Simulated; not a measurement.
**Twisted silicene bilayer, 87.80° (52 atoms): cost and accuracy of settings**

Aim: see how far forces and energy of twisted silicene bilayer, 87.80° (52 atoms) move when the settings change, and what each change costs. A setting counts as converged where the r.m.s. difference of forces stays under 1 % of the r.m.s. force.

Program: an electronic-structure code. Level of theory: Kohn-Sham DFT, PBE+D3(BJ), PAW (set soft_2), plane waves. Results are calculated unless marked as measured.

## (1) Set-up

The cell holds 52 atoms: 52 Si. Cell: a = 13.917 Å, b = 13.917 Å, c = 18.140 Å, α = 90.0°, β = 90.0°, γ = 120.0°. It derives from Si (silicene). Silicene (a = 3.86 Å) under silicene (a = 3.86 Å), bilayer, commensurate cell of 13 unit cells a layer, twist 87.80 deg; facing planes 3.26 Å apart; 14 Å of vacuum; layers as built, displaced by a Gaussian of 0.01 Å. Regions: layer 1, 26 atoms (26 Si); layer 2, 26 atoms (26 Si). Vacuum lies along c.

What the set-up can't give: One k-point is far too coarse for the carbon or group-IV sheet, and it can put spurious forces of up to about 1 eV/Å on the sheet's atoms. Only the Γ point is sampled in the main run, in a cell whose shortest periodic width is 12 Å.

## (2) Plane-wave single point

This run is the reference for what follows, at a cutoff of 420 eV.

input.yaml

```yaml
crystal:
  lattice:
    - [13.9174, 0.0, 0.0]
    - [-6.9587, 12.05282, 0.0]
    - [0.0, 0.0, 18.14]
  atoms:
    - { symbol: Si, position: [0.12769, 0.1785, 0.40975] }
    - { symbol: Si, position: [0.17861, 0.05032, 0.38662] }
    - { symbol: Si, position: [0.2054, 0.48788, 0.40989] }
    - { symbol: Si, position: [0.25591, 0.35772, 0.385] }
    - { symbol: Si, position: [0.28195, 0.79325, 0.41056] }
    - { symbol: Si, position: [0.33273, 0.66615, 0.38513] }
    - { symbol: Si, position: [0.35922, 0.10249, 0.40931] }
    - { symbol: Si, position: [0.40921, 0.97458, 0.38654] }
    - { symbol: Si, position: [0.43669, 0.41053, 0.41062] }
    - { symbol: Si, position: [0.48667, 0.28359, 0.38585] }
    - { symbol: Si, position: [0.5132, 0.71753, 0.4106] }
    - { symbol: Si, position: [0.5643, 0.58899, 0.38673] }
    - { symbol: Si, position: [0.59105, 0.02664, 0.40987] }
    - { symbol: Si, position: [0.64048, 0.89676, 0.38731] }
    - { symbol: Si, position: [0.66767, 0.33449, 0.41003] }
    - { symbol: Si, position: [0.71787, 0.20521, 0.38665] }
    - { symbol: Si, position: [0.74502, 0.64089, 0.41043] }
    - { symbol: Si, position: [0.79461, 0.51244, 0.3865] }
    - { symbol: Si, position: [0.82084, 0.94955, 0.41016] }
    - { symbol: Si, position: [0.8736, 0.82188, 0.38622] }
    - { symbol: Si, position: [0.89785, 0.25696, 0.41033] }
    - { symbol: Si, position: [0.94869, 0.12798, 0.38632] }
    - { symbol: Si, position: [0.97468, 0.56452, 0.41055] }
    - { symbol: Si, position: [0.02421, 0.4347, 0.3853] }
    - { symbol: Si, position: [0.05127, 0.87173, 0.41117] }
    - { symbol: Si, position: [0.10297, 0.7441, 0.38569] }
    - { symbol: Si, position: [0.87139, 0.68208, 0.61435] }
    - { symbol: Si, position: [0.8209, 0.50453, 0.59031] }
    - { symbol: Si, position: [0.94934, 0.45161, 0.61432] }
    - { symbol: Si, position: [0.8978, 0.27307, 0.59018] }
    - { symbol: Si, position: [0.17941, 0.7591, 0.61487] }
    - { symbol: Si, position: [0.12731, 0.57969, 0.58981] }
    - { symbol: Si, position: [0.79464, 0.91408, 0.61517] }
    - { symbol: Si, position: [0.74273, 0.73267, 0.58998] }
    - { symbol: Si, position: [0.02531, 0.22166, 0.61406] }
    - { symbol: Si, position: [0.97353, 0.04106, 0.59003] }
    - { symbol: Si, position: [0.25492, 0.52849, 0.61389] }
    - { symbol: Si, position: [0.20509, 0.34947, 0.59003] }
    - { symbol: Si, position: [0.48481, 0.83551, 0.61383] }
    - { symbol: Si, position: [0.4351, 0.65656, 0.59005] }
    - { symbol: Si, position: [0.1021, 0.99101, 0.61288] }
    - { symbol: Si, position: [0.05095, 0.81138, 0.58951] }
    - { symbol: Si, position: [0.3307, 0.29704, 0.6138] }
    - { symbol: Si, position: [0.28213, 0.11966, 0.58973] }
    - { symbol: Si, position: [0.56577, 0.60719, 0.61425] }
    - { symbol: Si, position: [0.51219, 0.42604, 0.58972] }
    - { symbol: Si, position: [0.41092, 0.06679, 0.61355] }
    - { symbol: Si, position: [0.35826, 0.88716, 0.59042] }
    - { symbol: Si, position: [0.6411, 0.37476, 0.61366] }
    - { symbol: Si, position: [0.59128, 0.19597, 0.59017] }
    - { symbol: Si, position: [0.7157, 0.14301, 0.61486] }
    - { symbol: Si, position: [0.66621, 0.96478, 0.58937] }
kpoints:
  mp_grid: { grid: [1, 1, 1] }
hamiltonian:
  xc: pbe
  dispersion: d3bj
scf:
  occupations: { method: gaussian, width: 0.025 }
output:
  forces: true
  populations: intrinsic
  dos:
    method: { smearing: { sigma: 0.15 } }
    de: 0.1
    projected:
      site_lists:
        Si: [Si]
        layer_1: [0, 1, 2, 3, 4, 5, 6, 7, 8, 9, 10, 11, 12, 13, 14, 15, 16, 17, 18, 19, 20, 21, 22, 23, 24, 25]
        layer_2: [26, 27, 28, 29, 30, 31, 32, 33, 34, 35, 36, 37, 38, 39, 40, 41, 42, 43, 44, 45, 46, 47, 48, 49, 50, 51]
  eigenvalues: true
  write_density: true
  write_potential: true
  volumetric_format: npy
```

On the command line:

```console
$ dft run input.yaml --threads 4 --pin off --max-ram 8192MiB --backend cpu --events-out ev --progress --plain --runs-dir out
```

Numbers of over 12 decimals in the logs are rounded to 6 here.

What it wrote:

```text
Engine: dft, aarch64-unknown-linux-gnu
Pseudopotentials: kind: paw
Pseudopotential: Si, paw, valence charge 4, recommended cutoff 420 eV (normal), Si.paw
[... 5 lines on functional and potentials left out ...]
Crystal: 52 atoms, lattice volume = 3042.875 Å³
Basis set: ecut = 420 eV, 59527 PW (Γ), exchange–correlation on 192×192×250 points (8 copies of the dense FFT grid, shifted against one another)
Bands: 156, of which v1, the nominal top of the filled ones, is band 104 counted from 1 (103 counted from 0)
Symmetry: 1 space group operations
Space group: P1 (ITA 1), of the structure as read, at distance tolerance 1.4e-4 Å
k-points: 1
[... 3 lines on functional and potentials left out ...]
Initial density: superposition of atomic densities (neutral atoms: chi_scale 0, normalization atom), corrected by the library's trained network
Initial wavefunctions: pseudopotential atomic-orbital guess
Functional: x = pbe(κ = 0.804, μ = 0.219515), c = pbe(β = 0.066725)
SCF iter   1: F=—  HF=-33043.546071 eV  |F-HF|=—  |Δ(HF+E_count)|=         —  Δρ=2.05e-3  dr2=5.47e-1  ethr=1.77e-3  ⟨swp⟩=8.0  Hψ=871  notcnv=0  defer=22
preconditioner: auto → LDOS  [insulator: Δε(μ)=0.041 eV  Ē_g=7.020 eV  σ=0.025 eV  W_gap=0.75  n_scr=286 (ndim 8)  ℏωp=9.7 eV  f_vac=0.528  D(μ)=45.95/eV (n_scr^D=224)  ε∞_Penn≈2.9  β→1.0]
SCF iter   2: F=—  HF=-33043.510735 eV  |F-HF|=—  |Δ(HF+E_count)|=   3.53e-2  Δρ=1.05e-3  dr2=9.33e-2  ethr=2.63e-4  ⟨swp⟩=3.0  Hψ=240  notcnv=0  defer=46
SCF iter   3: F=—  HF=-33043.507864 eV  |F-HF|=—  |Δ(HF+E_count)|=   2.87e-3  Δρ=5.09e-4  dr2=3.46e-2  ethr=4.49e-5  ⟨swp⟩=3.0  Hψ=196  notcnv=0  defer=46
SCF iter   4: F=—  HF=-33043.505123 eV  |F-HF|=—  |Δ(HF+E_count)|=   2.74e-3  Δρ=3.03e-4  dr2=1.44e-2  ethr=1.66e-5  ⟨swp⟩=3.0  Hψ=214  notcnv=0  defer=46
SCF iter   5: F=—  HF=-33043.503700 eV  |F-HF|=—  |Δ(HF+E_count)|=   1.42e-3  Δρ=1.67e-4  dr2=3.15e-3  ethr=6.91e-6  ⟨swp⟩=3.0  Hψ=185  notcnv=0  defer=46
SCF iter   6: F=—  HF=-33043.503416 eV  |F-HF|=—  |Δ(HF+E_count)|=   2.84e-4  Δρ=9.89e-5  dr2=1.03e-3  ethr=1.51e-6  ⟨swp⟩=3.0  Hψ=190  notcnv=0  defer=46
SCF iter   7: F=—  HF=-33043.503334 eV  |F-HF|=—  |Δ(HF+E_count)|=   8.23e-5  Δρ=6.35e-5  dr2=5.14e-4  ethr=4.93e-7  ⟨swp⟩=2.0  Hψ=160  notcnv=0  defer=46
SCF iter   8: F=—  HF=-33043.503344 eV  |F-HF|=—  |Δ(HF+E_count)|=   9.60e-6  Δρ=3.99e-5  dr2=2.02e-4  ethr=2.47e-7  ⟨swp⟩=2.0  Hψ=160  notcnv=0  defer=46
SCF iter   9: F=—  HF=-33043.503327 eV  |F-HF|=—  |Δ(HF+E_count)|=   1.69e-5  Δρ=2.61e-5  dr2=8.76e-5  ethr=9.73e-8  ⟨swp⟩=2.0  Hψ=185  notcnv=0  defer=46
SCF iter  10: F=—  HF=-33043.503524 eV  |F-HF|=—  |Δ(HF+E_count)|=   1.98e-4  Δρ=1.66e-5  dr2=3.88e-5  ethr=4.21e-8  ⟨swp⟩=2.0  Hψ=235  notcnv=0  defer=46
SCF iter  11: F=—  HF=-33043.503521 eV  |F-HF|=—  |Δ(HF+E_count)|=   3.19e-6  Δρ=9.98e-6  dr2=1.62e-5  ethr=1.86e-8  ⟨swp⟩=2.0  Hψ=160  notcnv=0  defer=46
SCF iter  12: F=—  HF=-33043.503520 eV  |F-HF|=—  |Δ(HF+E_count)|=   8.15e-7  Δρ=5.87e-6  dr2=4.32e-6  ethr=7.78e-9  ⟨swp⟩=2.0  Hψ=161  notcnv=0  defer=46
SCF iter  13: F=—  HF=-33043.503520 eV  |F-HF|=—  |Δ(HF+E_count)|=   8.93e-8  Δρ=3.24e-6  dr2=1.65e-6  ethr=2.08e-9  ⟨swp⟩=2.0  Hψ=214  notcnv=0  defer=46
SCF iter  14: F=—  HF=-33043.503520 eV  |F-HF|=—  |Δ(HF+E_count)|=   3.54e-8  Δρ=1.99e-6  dr2=5.10e-7  ethr=7.95e-10  ⟨swp⟩=3.0  Hψ=189  notcnv=0  defer=46
SCF iter  15: F=—  HF=-33043.503520 eV  |F-HF|=—  |Δ(HF+E_count)|=   5.34e-8  Δρ=1.26e-6  dr2=2.46e-7  ethr=2.45e-10  ⟨swp⟩=2.0  Hψ=189  notcnv=0  defer=46
SCF iter  16: F=-33043.503520 eV  HF=-33043.503520 eV  |F-HF|=3.14e-8  |Δ(HF+E_count)|=   2.88e-9  Δρ=7.31e-7  dr2=6.63e-8  ethr=4.81e-11  ⟨swp⟩=18.0  Hψ=1515  notcnv=0
SCF 1 converged in 16 iterations: F = -33043.503520 eV  dr2 = 6.63e-8
  greatest PAW one-centre occupation: 0.649 electrons in one spin orbital (limit 2), on the Si atom at site 17 (counted from 0), in its partial waves of l = 0
SCF converged after 16 iterations
Free energy (F): -33043.503520 eV
Harris-Foulkes:  -33043.503520 eV  (|F-HF|=3.14e-8)
Internal energy: -33043.479804 eV  (E = F + TS)
E sigma→0 (E₀):  -33043.491662 eV
Entropy (-TS):   -0.023716 eV (-0.456 meV/atom)
Fermi energy:    -0.822241 eV
--- Per-component energies (eV) ---
  E_band       = -1214.792539
  E_kinetic    = 2029.432068
  E_local      = -29760.679949  (includes V_loc(G=0)·N_el)
  E_nonlocal   = 1356.528932
  E_hartree    = 13827.034265
  E_xc         = -2826.638026
  E_vxc        = -2370.661931  (∫ρ·V_xc dr)
  E_paw        = -26659.409202  (= ΣΔE_a)
  E_vpaw       = -123.485085  (= ΣTr[D̂ρ^β])
  E_aug_tail   = 0.000330  (compensation charges beyond the density's cutoff)
  E_ewald      = 9004.410230
  E_disp       = -14.158452  (pairwise vdW)
  E_smearing   = -0.023716  (= −TS)
  E_closure    = 0.000000  (closes the sum)
  Σ components = -33043.503520   (vs F -33043.503520, Δ=0.00e0)
--- Forces (eV/Å), atoms counted from 1 ---
  atom   1  Si     0.08265331     0.01039601     0.36194410
  atom   2  Si     0.09594713     0.23419966    -0.05299652
  atom   3  Si    -0.36168387    -0.42550397     0.38811984
  atom   4  Si     0.13013046     0.14367869     0.06174335
  atom   5  Si     0.06441106     0.08872263     0.51960349
  atom   6  Si     0.07654866     0.21961981    -0.01018803
  atom   7  Si    -0.31858825     0.47573623     0.53050811
  atom   8  Si     0.68655479    -0.12219494     0.07581576
  atom   9  Si    -0.37699728     0.11225969     0.59372778
  atom  10  Si     0.43631479    -0.41525278    -0.03230868
  atom  11  Si    -0.00096186    -0.08659199     0.52261570
  atom  12  Si     0.19472431     0.16587384    -0.25065098
  atom  13  Si    -0.49403748    -0.20760682     0.37868373
  atom  14  Si     0.02594903    -0.11986052    -0.01260724
[...]
atom  51  Si     0.62259786    -0.02449425     0.13902638
  atom  52  Si    -0.28252173     0.02522865    -0.40371188
  max |Σ_I F_I| component: 5.38e-5 eV/Å
--- Band table (eV) ---
  k-point 0: bands = ["-12.1872", "-11.8256", "-11.3308", "-11.3177", [... 140 levels ...], "1.7983", "1.8063", "1.8173", "1.8430", "1.8927", "2.0022", "2.0264", "2.0597", "2.0799", "2.1390", "2.1723", "2.1814"]
--- intrinsic populations: 52 sites ---
  site symbol       q [e]
     0     Si      4.0108
     1     Si      3.9966
     2     Si      3.9911
[...]
51     Si      4.0039
  spilling = 0.000000 (of n_electrons = 208.000000)
```

It took 22 s on 4 threads of Arm Neoverse V2, shared host; peak memory 2.1 GiB; 86 s of CPU time.

Numbers from this run:

* free energy: -33043.5035 eV
* free energy per atom: -635.4520 eV/atom
* SCF cycles: 16
* r.m.s. force component: 0.2941 eV/Å
* longest force: 0.7947 eV/Å
* Fermi energy: -0.8222 eV
* levels partly filled by over 2 per cent: 2
* potential in mid-vacuum, over the Fermi level: 4.628 eV
* potential 4.5 Å over the upper face: 4.628 eV
* potential 4.5 Å under the lower face: 4.628 eV

The r.m.s. force component of 0.29 eV/Å sets the scale for the differences below.

## (3) Cutoff 350 eV

A lower cutoff means fewer plane waves; the question is what that does to the forces. It goes from 420 to 350 eV.

Changes to input.yaml since step 2:

```diff
@@ -16,5 +16,5 @@
   forces: true
-  populations: intrinsic
+  populations: true
   dos:
-    method: { smearing: { sigma: 0.15 } }
+    method: { smearing: { sigma: 0.08 } }
     de: 0.1
@@ -26,4 +26,3 @@
   eigenvalues: true
-  write_density: true
-  write_potential: true
-  volumetric_format: npy
+basis:
+  ecutwfc: "350 eV"
```

What it wrote:

```text
Warning: basis.ecutwfc = 350 eV is below the records' recommended 420 eV, and the density's cutoff is lower with it unless basis.ecutrho_ratio is high enough to keep the records' density cutoff: compare with a run at a higher cutoff
[...]
Crystal: 52 atoms, lattice volume = 3042.875 Å³
Basis set: ecut = 350 eV, 45283 PW (Γ), exchange–correlation on 180×180×240 points (8 copies of the dense FFT grid, shifted against one another)
Bands: 156, of which v1, the nominal top of the filled ones, is band 104 counted from 1 (103 counted from 0)
Symmetry: 1 space group operations
[...]
k-points: 1
[...]
SCF iter   1: F=—  HF=-33043.356661 eV  |F-HF|=—  |Δ(HF+E_count)|=         —  Δρ=2.06e-3  dr2=5.54e-1  ethr=1.77e-3  ⟨swp⟩=9.0  Hψ=952  notcnv=0  defer=19
[...]
SCF iter  15: F=—  HF=-33043.314185 eV  |F-HF|=—  |Δ(HF+E_count)|=   9.72e-8  Δρ=1.26e-6  dr2=2.46e-7  ethr=2.23e-10  ⟨swp⟩=3.0  Hψ=190  notcnv=0  defer=46
SCF iter  16: F=-33043.314185 eV  HF=-33043.314185 eV  |F-HF|=2.49e-8  |Δ(HF+E_count)|=   1.07e-8  Δρ=6.94e-7  dr2=5.81e-8  ethr=4.81e-11  ⟨swp⟩=13.0  Hψ=1003  notcnv=0
SCF 1 converged in 16 iterations: F = -33043.314185 eV  dr2 = 5.81e-8
[...]
SCF converged after 16 iterations
Free energy (F): -33043.314185 eV
[...]
Internal energy: -33043.290453 eV  (E = F + TS)
E sigma→0 (E₀):  -33043.302319 eV
Entropy (-TS):   -0.023732 eV (-0.456 meV/atom)
Fermi energy:    -0.821659 eV
[...]
Σ components = -33043.314185   (vs F -33043.314185, Δ=0.00e0)
--- Forces (eV/Å), atoms counted from 1 ---
  atom   1  Si     0.08260328     0.01039425     0.36254131
  atom   2  Si     0.09595393     0.23432004    -0.05334953
  atom   3  Si    -0.36164220    -0.42534413     0.38821500
  atom   4  Si     0.13010952     0.14359633     0.06077226
[...]
atom  52  Si    -0.28206191     0.02527058    -0.40390213
  max |Σ_I F_I| component: 4.94e-5 eV/Å
--- Band table (eV) ---
[...]
--- Löwdin populations: 52 sites ---
  site symbol       q [e]
     0     Si      3.9603
     1     Si      3.9447
     2     Si      3.9426
[...]
51     Si      3.9549
  spilling = 0.012560 (of n_electrons = 208.000000)
```

Run time: 16 s. Hardware: 4 threads; peak memory 1.7 GiB; 60 s of CPU time.

The program notes that the cutoff lies under the one recommended for these potentials.

Forces differ from the reference by 0.42 meV/Å r.m.s., 0.14 % of their size, well within a tolerance of 1 %; the energy by +3.6 meV/atom.

## (4) Functional r2SCAN+D3(BJ) (500 eV)

The meta-GGA r2SCAN uses the kinetic energy density as well as the density and its gradient. Besides, the parameters of the dispersion term change with the functional and the cutoff goes from 420 to 500 eV.

This step: Kohn-Sham DFT, r2SCAN+D3(BJ), PAW (set soft_2), plane waves.

Changes to input.yaml since step 3:

```diff
@@ -10,3 +10,3 @@
 hamiltonian:
-  xc: pbe
+  xc: r2scan
   dispersion: d3bj
@@ -16,5 +16,5 @@
   forces: true
-  populations: true
+  populations: intrinsic
   dos:
-    method: { smearing: { sigma: 0.08 } }
+    method: { smearing: { sigma: 0.1 } }
     de: 0.1
@@ -26,3 +26 @@
   eigenvalues: true
-basis:
-  ecutwfc: "350 eV"
```

What it wrote:

```text
Warning: the engine holds no damping parameters fitted to this dispersion correction and functional, so the run takes those fitted to r2scan beside the three-body term, which d3bj leaves out (hamiltonian.dispersion, under Limitations)
[...]
Crystal: 52 atoms, lattice volume = 3042.875 Å³
Basis set: ecut = 500 eV, 77197 PW (Γ), exchange–correlation on 432×432×540 points (64 copies of the dense FFT grid, shifted against one another)
Bands: 156, of which v1, the nominal top of the filled ones, is band 104 counted from 1 (103 counted from 0)
Symmetry: 1 space group operations
[...]
k-points: 1
[...]
SCF iter   1: F=—  HF=-33201.531145 eV  |F-HF|=—  |Δ(HF+E_count)|=         —  Δρ=2.97e-3  dr2=6.59e-1  dr2_τ=2.71e-1  ethr=1.77e-3  ⟨swp⟩=8.0  Hψ=868  notcnv=0  defer=24
[...]
SCF iter  15: F=—  HF=-33201.786427 eV  |F-HF|=—  |Δ(HF+E_count)|=   1.46e-8  Δρ=7.41e-7  dr2=1.01e-7  dr2_τ=8.11e-11  ethr=4.81e-11  ⟨swp⟩=14.0  Hψ=997  notcnv=0
SCF iter  16: F=-33201.786427 eV  HF=-33201.786427 eV  |F-HF|=2.97e-8  |Δ(HF+E_count)|=   6.68e-9  Δρ=4.80e-7  dr2=3.91e-8  dr2_τ=6.61e-11  ethr=4.81e-11  ⟨swp⟩=4.0  Hψ=420  notcnv=0
SCF 1 converged in 16 iterations: F = -33201.786427 eV  dr2 = 3.91e-8
[...]
SCF converged after 16 iterations
Free energy (F): -33201.786427 eV
[...]
Internal energy: -33201.769287 eV  (E = F + TS)
E sigma→0 (E₀):  -33201.777857 eV
Entropy (-TS):   -0.017140 eV (-0.330 meV/atom)
Fermi energy:    -0.899131 eV
[...]
Σ components = -33201.786427   (vs F -33201.786427, Δ=0.00e0)
--- Forces (eV/Å), atoms counted from 1 ---
  atom   1  Si     0.10499125     0.03603818     0.09058189
  atom   2  Si     0.09058735     0.24116655    -0.00353897
  atom   3  Si    -0.39212324    -0.43406594     0.11530297
  atom   4  Si     0.12694536     0.11254298     0.13031533
[...]
atom  52  Si    -0.30577166     0.04418606    -0.14507103
  max |Σ_I F_I| component: 1.90e-5 eV/Å
--- Band table (eV) ---
[...]
--- intrinsic populations: 52 sites ---
  site symbol       q [e]
     0     Si      4.0062
     1     Si      4.0000
     2     Si      3.9916
[...]
51     Si      4.0046
  spilling = 0.000000 (of n_electrons = 208.000000)
```

Wall time 2.1 min (4 threads); peak memory 5.7 GiB.

Notices of the run: dispersion damping borrowed.

Forces differ from the reference by 102 meV/Å r.m.s., 35 % of their size. It took 2.1 min and 16 cycles; the reference's time can't be set against it, since the two runs asked for unlike analyses.

## (5) Functional BLYP+D3(BJ)

BLYP pairs Becke exchange with LYP correlation, a common choice for molecules and liquids; it tends to underbind solids. Besides, the parameters of the dispersion term change with the functional.

This step: Kohn-Sham DFT, BLYP+D3(BJ), PAW (set soft_2), plane waves.

Changes to input.yaml since step 4:

```diff
@@ -10,3 +10,3 @@
 hamiltonian:
-  xc: r2scan
+  xc: blyp
   dispersion: d3bj
@@ -16,5 +16,5 @@
   forces: true
-  populations: intrinsic
+  populations: true
   dos:
-    method: { smearing: { sigma: 0.1 } }
+    method: { smearing: { sigma: 0.08 } }
     de: 0.1
```

What it wrote:

```text
[...]
Crystal: 52 atoms, lattice volume = 3042.875 Å³
Basis set: ecut = 420 eV, 59527 PW (Γ), exchange–correlation on 192×192×250 points (8 copies of the dense FFT grid, shifted against one another)
Bands: 156, of which v1, the nominal top of the filled ones, is band 104 counted from 1 (103 counted from 0)
Symmetry: 1 space group operations
[...]
k-points: 1
[...]
SCF iter   1: F=—  HF=-33257.532720 eV  |F-HF|=—  |Δ(HF+E_count)|=         —  Δρ=3.63e-3  dr2=8.48e-1  ethr=1.77e-3  ⟨swp⟩=8.0  Hψ=853  notcnv=0  defer=17
[...]
SCF iter  12: F=—  HF=-33257.348499 eV  |F-HF|=—  |Δ(HF+E_count)|=   6.36e-8  Δρ=9.43e-7  dr2=1.13e-7  ethr=4.81e-11  ⟨swp⟩=15.0  Hψ=1067  notcnv=0
SCF iter  13: F=-33257.348499 eV  HF=-33257.348499 eV  |F-HF|=1.51e-8  |Δ(HF+E_count)|=   9.55e-9  Δρ=4.44e-7  dr2=2.59e-8  ethr=4.81e-11  ⟨swp⟩=4.0  Hψ=410  notcnv=0
SCF 1 converged in 13 iterations: F = -33257.348499 eV  dr2 = 2.59e-8
[...]
SCF converged after 13 iterations
Free energy (F): -33257.348499 eV
[...]
Internal energy: -33257.337999 eV  (E = F + TS)
E sigma→0 (E₀):  -33257.343249 eV
Entropy (-TS):   -0.010499 eV (-0.202 meV/atom)
Fermi energy:    -0.440581 eV
[...]
Σ components = -33257.348499   (vs F -33257.348499, Δ=0.00e0)
--- Forces (eV/Å), atoms counted from 1 ---
  atom   1  Si     0.11230272     0.04728582     0.37076374
  atom   2  Si     0.08101028     0.21815151    -0.09520526
  atom   3  Si    -0.36444623    -0.40603300     0.37606280
  atom   4  Si     0.11521823     0.09576297     0.01385378
[...]
atom  52  Si    -0.28648417     0.03495431    -0.40136720
  max |Σ_I F_I| component: 9.82e-6 eV/Å
--- Band table (eV) ---
[...]
--- Löwdin populations: 52 sites ---
  site symbol       q [e]
     0     Si      3.9522
     1     Si      3.9469
     2     Si      3.9450
[...]
51     Si      3.9562
  spilling = 0.013050 (of n_electrons = 208.000000)
```

It took 20 s on 4 threads; peak memory 2 GiB; 78 s of CPU time.

Forces differ from the reference by 31 meV/Å r.m.s., 10 % of their size.

[end of part 1 of 3]

[Logs are printed without paths, hosts, clocks, repeated set-up lines and the standing remarks that a program may print on its own settings, such as how far it seeks lower states.]

[Hosts, paths, dates, database ids (printed as entryN), source tags and the programs' standing remarks are cut or masked in the printed files.]
